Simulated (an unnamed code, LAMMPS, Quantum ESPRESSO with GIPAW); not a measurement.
# Hf2Si11O26: from melt to NMR spectrum

Wanted: shifts and quadrupolar couplings for each kind of site, and the spectra that follow. The system is an amorphous hafnium silicate of 39 atoms, Hf2Si11O26.

## 1. Melt and quench

A disordered network takes many picoseconds of dynamics to form, which is cheap only with a classical potential.

11 SiO2 and 2 ZrO2 are placed at random in a cube, melted at 3500 K and cooled at 100 K/ps under a pair potential with partial charges, then annealed from 600 K and put through a short minimisation. The parameters are a working set for making starting structures, not a validated force field for this composition.

File glass.data:

```
glass

39 atoms
3 atom types

0 8.2962 xlo xhi
0 8.2962 ylo yhi
0 8.2962 zlo zhi

Masses

1 28.085 # Si
2 91.224 # Zr
3 15.999 # O

Atoms # charge

1 1 2.4000 0.6055 3.4243 1.5909
2 1 2.4000 2.7980 1.6573 2.2732
3 1 2.4000 0.2865 4.0061 5.4819
4 1 2.4000 4.0148 6.1830 2.9047
5 1 2.4000 4.9020 5.7332 7.6189
6 1 2.4000 5.2235 2.6003 2.5438
7 1 2.4000 7.1796 3.5610 6.4713
8 1 2.4000 6.1911 5.9574 4.1164
9 1 2.4000 4.2310 0.8698 4.0560
10 1 2.4000 2.9598 7.7523 7.1507
11 1 2.4000 0.8033 7.0629 6.0032
12 2 2.4000 7.2755 0.1358 4.2017
13 2 2.4000 2.0188 5.7796 1.0050
14 3 -1.2000 5.9727 4.4896 1.5811
15 3 -1.2000 6.4380 7.4709 6.7189
16 3 -1.2000 1.0921 8.0182 2.2034
17 3 -1.2000 6.2482 3.2700 4.8452
18 3 -1.2000 1.0611 1.4784 8.0580
19 3 -1.2000 3.6781 7.9144 2.5392
20 3 -1.2000 7.6434 7.4273 1.1671
21 3 -1.2000 3.7719 3.7144 4.2589
22 3 -1.2000 2.5636 1.0571 5.8352
23 3 -1.2000 5.1069 3.9144 0.1628
24 3 -1.2000 1.2426 6.0475 3.5421
[... 12 lines left out ...]
37 3 -1.2000 7.5109 1.8646 2.1617
38 3 -1.2000 4.5891 1.6038 7.8956
39 3 -1.2000 4.6491 7.6381 5.2798
```

File in.glass:

```
units metal
atom_style charge
boundary p p p
read_data glass.data
pair_style hybrid/overlay coul/dsf 0.25 8.0 pedone 5.5
pair_coeff * * coul/dsf
pair_coeff 1 1 pedone 0 1 1 20 # Si-Si
pair_coeff 1 2 pedone 0 1 1 20 # Si-Zr
pair_coeff 1 3 pedone 0.340554 2.0067 2.1 1 # Si-O
pair_coeff 2 2 pedone 0 1 1 20 # Zr-Zr
pair_coeff 2 3 pedone 0.206237 2.479675 2.436997 1 # Zr-O
pair_coeff 3 3 pedone 0.042395 1.379316 3.618701 22 # O-O
neigh_modify every 1 delay 0 check yes one 4000
minimize 1e-6 1e-6 300 3000
reset_timestep 0
timestep 0.001
velocity all create 3500 5421 mom yes rot yes
thermo_style custom step temp pe press vol density
thermo 5000
fix 1 all nvt temp 3500 3500 0.1
run 20000
unfix 1
timestep 0.002
thermo 1333
dump 1 all custom 3200 quench.dump id type xs ys zs
dump_modify 1 sort id
fix 2 all nvt temp 3500 300 0.1
run 16000
unfix 2
undump 1
thermo 2500
fix 3 all npt temp 600 300 0.1 iso 1.0 1.0 1.0
run 15000
unfix 3
fix 4 all box/relax iso 0.0
minimize 1e-10 1e-8 2000 20000
write_dump all custom final.dump id type xs ys zs modify sort id
```

The run is started by

```bash
> lmp -in in.glass -log none -nocite
```

Numbers of over 12 decimals in the logs are rounded to 6 here.

Log:

```text
LAMMPS
  orthogonal box = (0 0 0) to (8.2962 8.2962 8.2962)
  39 atoms
   Step          Temp          E_pair         E_mol          TotEng         Press
         0   0             -341.03575      0             -341.03575      108054.42
       101   0             -666.06269      0             -666.06269     -24695.914
Minimization stats:
  Stopping criterion = linesearch alpha is zero
  Energy initial, next-to-last, final =
     -341.035746347875   -666.06269062385   -666.06269062385
   Step          Temp          PotEng         Press          Volume        Density
         0   3500          -666.06269      7462.7311      571.00201      2.6386975
      5000   3589.6283     -655.26585      66879.96       571.00201      2.6386975
     10000   3128.1199     -650.4772       35658.822      571.00201      2.6386975
     15000   3836.9575     -654.94591     -53829.872      571.00201      2.6386975
     20000   3098.8718     -649.40154     -9594.3687      571.00201      2.6386975
   Step          Temp          PotEng         Press          Volume        Density
     20000   3098.8718     -649.40154     -9594.3687      571.00201      2.6386975
     21328   3785.4713     -654.52336     -40411.193      571.00201      2.6386975
     22661   2399.9727     -651.63858      32902.48       571.00201      2.6386975
     23994   3193.3074     -659.55314     -47027.026      571.00201      2.6386975
     25327   2959.4896     -658.7491       2682.2383      571.00201      2.6386975
     26660   2151.7361     -664.66109     -10290.257      571.00201      2.6386975
     27993   1802.6677     -662.68405     -16225.351      571.00201      2.6386975
     29326   1353.4441     -666.55895     -81783.7        571.00201      2.6386975
     30659   1470.3497     -667.31191     -52799.181      571.00201      2.6386975
     31992   1094.6848     -669.30981     -23844.236      571.00201      2.6386975
     33325   807.43859     -669.00604     -71942.707      571.00201      2.6386975
     34658   656.13526     -671.84808     -70310.62       571.00201      2.6386975
     35991   317.04446     -673.11664     -52966.427      571.00201      2.6386975
     36000   345.90218     -673.33249     -52882.278      571.00201      2.6386975
   Step          Temp          PotEng         Press          Volume        Density
     36000   345.90218     -673.33249     -52882.278      571.00201      2.6386975
     37500   707.48772     -673.65615     -17834.313      504.23263      2.9881081
     40000   509.38226     -673.83967     -864.70831      498.54648      3.0221889
     42500   552.16959     -673.62947      4254.8665      483.42612      3.1167153
     45000   485.3182      -674.55691      14933.154      482.89277      3.1201577
     47500   351.87695     -675.42041      12442.494      487.92995      3.0879466
     50000   390.84485     -674.75742      20429.576      489.34348      3.0790266
     51000   344.49487     -674.84041      7494.9002      495.9482       3.0380221
WARNING: Energy due to 1 extra global DOFs will be included in minimizer energies
   Step          Temp          PotEng         Press          Volume        Density
     51000   344.49487     -674.84041      7494.9002      495.9482       3.0380221
     51134   344.49487     -676.16615      3783.5215      495.28013      3.0421201
Minimization stats:
  Stopping criterion = linesearch alpha is zero
  Energy initial, next-to-last, final =
     -674.840414156673  -676.166148386562  -676.166148386562
```

After the quench: Zr replaced by Hf.

## 2. Relaxing the model

Shieldings move by ppm for hundredths of an ångström, so the atoms must first be relaxed by DFT. Cell and atoms are free.

This step: DFT, PBE, plane waves, PAW, scalar-relativistic, relaxation; PAW set soft_1 (unnamed code).

File input.yaml:

```yaml
crystal:
  lattice:
    - [7.911951817, 0.0, 0.0]
    - [0.0, 7.911951817, 0.0]
    - [0.0, 0.0, 7.911951817]
  atoms:
    - { symbol: Hf, position: [0.30631, 0.572817, 0.342548] }
    - { symbol: Hf, position: [0.327107, 0.192134, 0.798262] }
    - { symbol: Si, position: [0.744379, 0.737154, 0.965685] }
    - { symbol: Si, position: [0.676547, 0.341806, 0.720162] }
    - { symbol: Si, position: [0.112624, 0.545592, 0.954972] }
    - { symbol: Si, position: [0.517416, 0.788462, 0.648107] }
    - { symbol: Si, position: [0.600876, 0.255009, 0.363977] }
    - { symbol: Si, position: [0.949752, 0.560225, 0.522782] }
    - { symbol: Si, position: [0.920268, 0.090038, 0.890746] }
    - { symbol: Si, position: [0.171952, 0.845856, 0.728698] }
    - { symbol: Si, position: [0.965938, 0.150329, 0.272397] }
    - { symbol: Si, position: [0.749301, 0.815683, 0.332259] }
    - { symbol: Si, position: [0.328752, 0.020043, 0.220929] }
    - { symbol: O, position: [0.297991, 0.830178, 0.282743] }
    - { symbol: O, position: [0.172736, 0.50906, 0.135482] }
    - { symbol: O, position: [0.665199, 0.768236, 0.151245] }
    - { symbol: O, position: [0.508799, 0.417768, 0.302271] }
    - { symbol: O, position: [0.806552, 0.258169, 0.34797] }
    - { symbol: O, position: [0.884876, 0.962083, 0.306977] }
    - { symbol: O, position: [0.643433, 0.852989, 0.504697] }
    - { symbol: O, position: [0.95385, 0.173449, 0.069225] }
    - { symbol: O, position: [0.166758, 0.12771, 0.308979] }
    - { symbol: O, position: [0.330115, 0.064191, 0.025398] }
    - { symbol: O, position: [0.908514, 0.609297, 0.959178] }
    - { symbol: O, position: [0.512726, 0.093954, 0.280525] }
    - { symbol: O, position: [0.608337, 0.728202, 0.816204] }
    - { symbol: O, position: [0.556459, 0.2451, 0.569506] }
    - { symbol: O, position: [0.413012, 0.641248, 0.568233] }
    - { symbol: O, position: [0.801093, 0.199383, 0.781604] }
    - { symbol: O, position: [0.802174, 0.479072, 0.639385] }
    - { symbol: O, position: [0.528851, 0.353435, 0.851494] }
    - { symbol: O, position: [0.050996, 0.741807, 0.60625] }
    - { symbol: O, position: [0.364984, 0.934062, 0.685647] }
    - { symbol: O, position: [0.847948, 0.644294, 0.374877] }
    - { symbol: O, position: [0.202686, 0.718717, 0.879007] }
    - { symbol: O, position: [0.159218, 0.388416, 0.837376] }
    - { symbol: O, position: [0.831533, 0.915254, 0.922589] }
    - { symbol: O, position: [0.091605, 0.032024, 0.782913] }
    - { symbol: O, position: [0.107939, 0.456325, 0.473232] }
  symmetry: { detect: false }
kpoints:
  mp_grid: { grid: [2, 2, 2] }
scf:
  occupations: { method: fermi_dirac, width: 0.05 }
hamiltonian:
  xc: pbe
  pseudopotentials: { kind: paw, paw: { folder: soft_1 } }
output:
  forces: true
  stress: true
relax:
  f_tol: 0.04
  max_steps: 150
  escape_saddle: false
  cell: { stress_tol: 0.4, fix: [] }
```

The run is started by

```bash
> dft run input.yaml --threads 4 --pin off --max-ram 16384MiB --backend cpu --events-out ev --progress --plain --runs-dir out
```

Log:

```text
Engine: dft, aarch64-unknown-linux-gnu
Pseudopotentials: kind: paw
Pseudopotential: Hf, paw, valence charge 26, recommended cutoff 420 eV (normal), soft_1/Hf.paw
Pseudopotential: Si, paw, valence charge 4, recommended cutoff 420 eV (normal), soft_1/Si.paw
Pseudopotential: O, paw, valence charge 6, recommended cutoff 420 eV (normal), soft_1/O.paw
Functional definition: PBE
  parameter kappa = 0.804
  parameter beta = 0.066725
  exchange = pbe_x(kappa = kappa, mu = beta*pi^2/3)
  correlation = pbe_c(beta = beta)
Crystal: 39 atoms, lattice volume = 495.280 Å³
Basis set: ecut = 420 eV, 9771 PW (Γ), exchange–correlation on 108×108×108 points (8 copies of the dense FFT grid, shifted against one another)
Bands: 165, of which v1, the nominal top of the filled ones, is band 126 counted from 1 (125 counted from 0)
Symmetry: 1 space group operations
k-points: 8
Non-local potential: Hf, projectors of the file, l = 0: 3, l = 1: 2, l = 2: 2, l = 3: 3
Non-local potential: Si, projectors of the file, l = 0: 2, l = 1: 2, l = 2: 1
Non-local potential: O, projectors of the file, l = 0: 2, l = 1: 2, l = 2: 1
PAW form: soft (Blöchl's): semilocal exchange-correlation on the pseudo side does not see the compensation charge
PAW one-centre angular grid: Hf, 590 points (default); XC on 64 Gauss nodes
PAW one-centre angular grid: Si, 110 points (default); XC on 64 Gauss nodes
PAW one-centre angular grid: O, 110 points (default); XC on 64 Gauss nodes
Initial density: superposition of atomic densities (chi_scale 0.1, normalization cell, long waves kept (reshape's long-wave potential 0.80 eV rms))
Initial wavefunctions: pseudopotential atomic-orbital guess
Functional: x = pbe(κ = 0.804, μ = 0.219515), c = pbe(β = 0.066725)
SCF iter   1: F=—  HF=-53275.817510 eV  |F-HF|=—  |Δ(HF+E_count)|=         —  Δρ=1.78e-1  dr2=4.80e2  ethr=3.10e-3  ⟨swp⟩=6.0  Hψ=5734  notcnv=0  defer=70
preconditioner: auto → LDOS  [metal: Δε(μ)=0.032 eV  Ē_g=17.018 eV  σ=0.050 eV  W_gap=0.16  n_scr=122 (ndim 8)  ℏωp=25.6 eV  f_vac=0.050  D(μ)=22.97/eV (n_scr^D=202)  β→1.0]
SCF iter   2: F=—  HF=-53242.650131 eV  |F-HF|=—  |Δ(HF+E_count)|=    3.32e1  Δρ=1.22e-1  dr2=4.56e1  ethr=3.10e-3  ⟨swp⟩=4.0  Hψ=3781  notcnv=0  defer=208
preconditioner: auto → Resta (q_TF=auto, 2.438 Å⁻¹)  ε∞=3.8  [insulator: Δε(μ)=2.152 eV  Ē_g=15.358 eV  σ=0.050 eV  W_gap=1.00  n_scr=122 (ndim 8)  ℏωp=25.7 eV  f_vac=0.132  D(μ)=0.00/eV (n_scr^D=0)  ε∞_Penn≈3.8  vacuum switching on, ρ_ref=1.7e-2 e/Å³  β→0.5]
SCF iter   3: F=—  HF=-53232.717546 eV  |F-HF|=—  |Δ(HF+E_count)|=    9.93e0  Δρ=4.54e-2  dr2=7.45e0  ethr=3.10e-3  ⟨swp⟩=4.0  Hψ=3586  notcnv=0  defer=227
SCF iter   4: F=—  HF=-53231.489504 eV  |F-HF|=—  |Δ(HF+E_count)|=    1.23e0  Δρ=1.75e-2  dr2=1.12e0  ethr=2.96e-3  ⟨swp⟩=2.0  Hψ=2525  notcnv=0  defer=259
SCF iter   5: F=—  HF=-53231.471903 eV  |F-HF|=—  |Δ(HF+E_count)|=   1.76e-2  Δρ=6.79e-3  dr2=3.04e-1  ethr=4.43e-4  ⟨swp⟩=4.4  Hψ=2761  notcnv=0  defer=260
SCF iter   6: F=—  HF=-53231.413618 eV  |F-HF|=—  |Δ(HF+E_count)|=   5.83e-2  Δρ=3.05e-3  dr2=6.23e-2  ethr=1.21e-4  ⟨swp⟩=2.8  Hψ=2357  notcnv=0  defer=261
SCF iter   7: F=—  HF=-53231.401440 eV  |F-HF|=—  |Δ(HF+E_count)|=   1.22e-2  Δρ=1.35e-3  dr2=6.78e-3  ethr=2.47e-5  ⟨swp⟩=3.0  Hψ=2129  notcnv=0  defer=261
SCF iter   8: F=—  HF=-53231.399549 eV  |F-HF|=—  |Δ(HF+E_count)|=   1.89e-3  Δρ=4.50e-4  dr2=7.80e-4  ethr=2.69e-6  ⟨swp⟩=2.0  Hψ=2119  notcnv=0  defer=261
SCF iter   9: F=—  HF=-53231.399735 eV  |F-HF|=—  |Δ(HF+E_count)|=   1.87e-4  Δρ=1.59e-4  dr2=1.15e-4  ethr=3.09e-7  ⟨swp⟩=2.0  Hψ=2067  notcnv=0  defer=261
SCF iter  10: F=—  HF=-53231.399728 eV  |F-HF|=—  |Δ(HF+E_count)|=   7.53e-6  Δρ=7.45e-5  dr2=2.43e-5  ethr=4.57e-8  ⟨swp⟩=2.0  Hψ=2067  notcnv=0  defer=261
[...]
Free energy (F): -53234.504844 eV
Harris-Foulkes:  -53234.504844 eV  (|F-HF|=1.35e-9)
Internal energy: -53234.504844 eV  (E = F + TS)
E sigma→0 (E₀):  -53234.504844 eV
Fermi energy:    6.197258 eV
--- Per-component energies (eV) ---
  E_band       = -1338.948278
  E_kinetic    = 5741.897749
  E_local      = -31730.932889  (includes V_loc(G=0)·N_el)
  E_nonlocal   = 1725.286323
  E_hartree    = 13821.911622
  E_xc         = -3024.878735
  E_vxc        = -3422.852299  (∫ρ·V_xc dr)
  E_paw        = -25278.356014  (= ΣΔE_a)
  E_vpaw       = -1296.190278  (= ΣTr[D̂ρ^β])
  E_aug_tail   = 0.021370  (compensation charges beyond the density's cutoff)
  E_ewald      = -14489.454270
  E_smearing   = -0.000000  (= −TS)
  E_closure    = 0.000000  (closes the sum)
  Σ components = -53234.504844   (vs F -53234.504844, Δ=0.00e0)
--- Forces (eV/Å), atoms counted from 1 ---
  atom   1  Hf     0.01136049    -0.01015276     0.03187934
  atom   2  Hf     0.00742325     0.03182308     0.02696494
  atom   3  Si    -0.00394078    -0.00734975    -0.00570193
  atom   4  Si     0.02082743    -0.00065173     0.01016245
  atom   5  Si     0.00679824    -0.00767277     0.00578957
  atom   6  Si    -0.00898964    -0.00365440    -0.01610615
  atom   7  Si    -0.00757364     0.00290902    -0.00838830
  atom   8  Si     0.01010286    -0.01870526    -0.02614309
  atom   9  Si    -0.00891223     0.01113225     0.00280330
  atom  10  Si     0.01401264     0.01110760     0.00351048
  atom  11  Si     0.00810827     0.00847458     0.00089649
  atom  12  Si     0.00411601    -0.00613409     0.00905492
  atom  13  Si    -0.01260408     0.01875582    -0.00009947
  atom  14  O     -0.00226219    -0.00483367    -0.00200462
[...]
atom  35  O     -0.00157430    -0.00247287    -0.00876082
  atom  36  O      0.00348406    -0.01822689     0.00266849
  atom  37  O      0.00384006     0.00191116    -0.00317823
  atom  38  O      0.00287654    -0.00679969     0.00945039
  atom  39  O      0.00911650     0.02276341     0.00369243
  max |Σ_I F_I| component: 1.56e-5 eV/Å
--- Stress (GPa, compression-positive) ---
       -0.023282      -0.002371      -0.025142
       -0.002372      -0.003505       0.027704
       -0.025136       0.027708       0.011091
  P = ⅓ Tr σ = -0.0052 GPa (-0.052 kbar)
--- Relaxed structure (9 steps of the walk, 8 accepted, 2 SCFs on fresh bases) ---
  F+E_penalty+E_count = -53234.50484361 eV   max|allowed force component| = 3.188e-2 eV/Å   (the final SCF, on the basis selected at the relaxed cell)
  cell:  # Å, volume = 510.3530 Å³
    - [7.769367, -0.00431232, 0.186381]
    - [-0.00431232, 8.089457, 0.184533]
    - [0.186381, 0.184533, 8.128869]
  atoms:
    - { symbol: Hf, position: [0.314492, 0.588153, 0.339356] }
    - { symbol: Hf, position: [0.330788, 0.223586, 0.831851] }
    - { symbol: Si, position: [0.741193, 0.728183, 0.970268] }
    - { symbol: Si, position: [0.689548, 0.333195, 0.705308] }
    - { symbol: Si, position: [0.097464, 0.553916, 0.977470] }
    - { symbol: Si, position: [0.521828, 0.763468, 0.644072] }
    - { symbol: Si, position: [0.588151, 0.267779, 0.361378] }
    - { symbol: Si, position: [0.967143, 0.583640, 0.538226] }
    - { symbol: Si, position: [0.920044, 0.079046, 0.876189] }
    - { symbol: Si, position: [0.173047, 0.845873, 0.736129] }
    - { symbol: Si, position: [0.942393, 0.135159, 0.239729] }
    - { symbol: Si, position: [0.755372, 0.794246, 0.324681] }
    - { symbol: Si, position: [0.312814, 0.032348, 0.230396] }
    - { symbol: O, position: [0.299031, 0.836293, 0.278634] }
    - { symbol: O, position: [0.169398, 0.522269, 0.155621] }
    - { symbol: O, position: [0.651329, 0.747365, 0.157980] }
    - { symbol: O, position: [0.506254, 0.433040, 0.281938] }
    - { symbol: O, position: [0.799214, 0.253831, 0.328394] }
    - { symbol: O, position: [0.879943, 0.946255, 0.268108] }
    - { symbol: O, position: [0.654953, 0.843032, 0.498128] }
    - { symbol: O, position: [0.943065, 0.181085, 0.039994] }
    - { symbol: O, position: [0.140655, 0.137226, 0.299230] }
    - { symbol: O, position: [0.333245, 0.085876, 0.030905] }
    - { symbol: O, position: [0.885422, 0.580009, 0.973480] }
    - { symbol: O, position: [0.487692, 0.103842, 0.307783] }
    - { symbol: O, position: [0.602758, 0.719153, 0.825383] }
    - { symbol: O, position: [0.557438, 0.269085, 0.566327] }
[...]
- { symbol: O, position: [0.185613, 0.728251, 0.900101] }
    - { symbol: O, position: [0.165934, 0.399665, 0.863005] }
    - { symbol: O, position: [0.843609, 0.899604, 0.921905] }
    - { symbol: O, position: [0.109806, 0.041216, 0.777718] }
    - { symbol: O, position: [0.132156, 0.474331, 0.491720] }
[key lines of the parts left out:]
SCF converged after 4 iterations
```

Wall time 2.2 min (4 threads of Arm Neoverse V2, shared host); peak memory 2 GiB; 8.4 min of CPU time.

The steps of the relaxation:

```
step  energy less that of the first step (eV)  largest force component (eV/Å)  pressure (GPa)  volume (Å³)
   1                                   0.0000                          3.6094            5.39       495.28
   2                                  -1.7855                          1.7380            3.61       497.11
   3                                  -2.5597                          0.6840           -0.62       509.22
   4                                  -2.9037                          0.7351           -0.12       510.60
   5                                  -2.9689                          0.3471           -0.10       512.05
   6                                  -2.8757                          0.9373           -0.38       506.57
   7                                  -3.0357                          0.0565           -0.01       508.02
   8                                  -3.0387                          0.0187            0.00       507.55
  9*                                  -3.0992                          0.0186            0.21       507.55
  10                                  -3.0970                          0.0317           -0.01       510.35
 11*                                  -3.1043                          0.0319           -0.01       510.35
```

Relaxation steps marked * repeat the geometry before them on a plane-wave basis chosen anew for their cell, so energy and pressure can jump there. Relaxation step 6 was tried and not accepted.

```csv
cell as run,before,after,change
a (Å),7.912,7.772,-1.8 %
b (Å),7.912,8.092,+2.3 %
c (Å),7.912,8.133,+2.8 %
α (°),90.00,87.39,-2.9 %
β (°),90.00,87.31,-3.0 %
γ (°),90.00,90.03,+0.0 %
volume (Å³/atom),12.70,13.09,+3.0 %
```

The atoms that moved most (Å, as changes of fractional coordinates times the final cell):

```
atom      dx      dy      dz  length
 O29   0.116  -0.187  -0.359   0.421
 Hf2   0.035   0.261   0.280   0.384
Si11  -0.189  -0.129  -0.273   0.356
 O19  -0.046  -0.135  -0.320   0.350
 O24  -0.177  -0.234   0.107   0.312
 O25  -0.189   0.085   0.219   0.302
 O39   0.192   0.149   0.158   0.290
 Si8   0.138   0.192   0.133   0.271
```

Final coordinates:

```xyz
39
Lattice="7.7694 -0.0043 0.1864 -0.0043 8.0895 0.1845 0.1864 0.1845 8.1289" Properties=species:S:1:pos:R:3 pbc="T T T"
Hf    2.5041    4.8191    2.9257
Hf    2.7241    1.9608    6.8649
Si    5.9363    6.0665    8.1597
Si    5.4874    2.8225    5.9234
Si    0.9370    4.6608    8.0661
Si    4.1710    6.2926    5.4737
Si    4.6358    2.2303    3.0966
Si    7.6119    4.8165    4.6631
Si    7.3111    0.7972    7.3085
Si    1.4780    6.9777    6.1722
Si    7.3659    1.1335    2.1493
Si    5.9259    6.4817    2.9266
Si    2.4732    0.3028    1.9371
O     2.3716    6.8153    2.4750
O     1.3429    4.2529    1.3930
O     5.0866    6.0721    1.5435
O     3.9840    3.5529    2.4661
O     6.2695    2.1105    2.8653
O     6.8825    7.7004    2.5180
O     5.1778    6.9088    4.3269
O     7.3337    1.4682    0.5343
O     1.1480    1.1647    2.4839
O     2.5945    0.6990    0.3292
O     7.0581    4.8678    8.1854
O     3.8460    0.8947    2.6120
O     4.8338    5.9673    6.9545
O     4.4353    2.2789    4.7571
O     3.3963    5.0639    4.8237
O     6.4846    1.5668    6.1810
O     6.4315    4.0925    5.5529
O     4.4341    2.9227    7.1568
O     0.4132    6.2592    5.1584
O     3.0028    7.4818    5.7465
O     6.8618    5.2116    3.2732
O     1.6067    6.0564    7.4858
O     1.4483    3.3916    7.1199
O     6.7223    7.4438    7.8173
O     0.9979    0.4765    6.3500
O     1.1164    3.9273    4.1093
```

[end of part 1 of 3]

[Banner, clock, file and message-heading lines were taken out of the pw.x and gipaw.x logs.]

[Logs are printed without paths, hosts, clocks, repeated set-up lines and the standing remarks that a program may print on its own settings, such as how far it seeks lower states.]

[Hosts, paths, dates, database ids (printed as entryN), source tags and the programs' standing remarks are cut or masked in the printed files.]

[Where a shifted k mesh is named, it is that of the shielding runs; field gradients and relaxations by the unnamed code can have run on the unshifted mesh.]

[This study's Quantum ESPRESSO runs used a patched development version (8.0dev).]
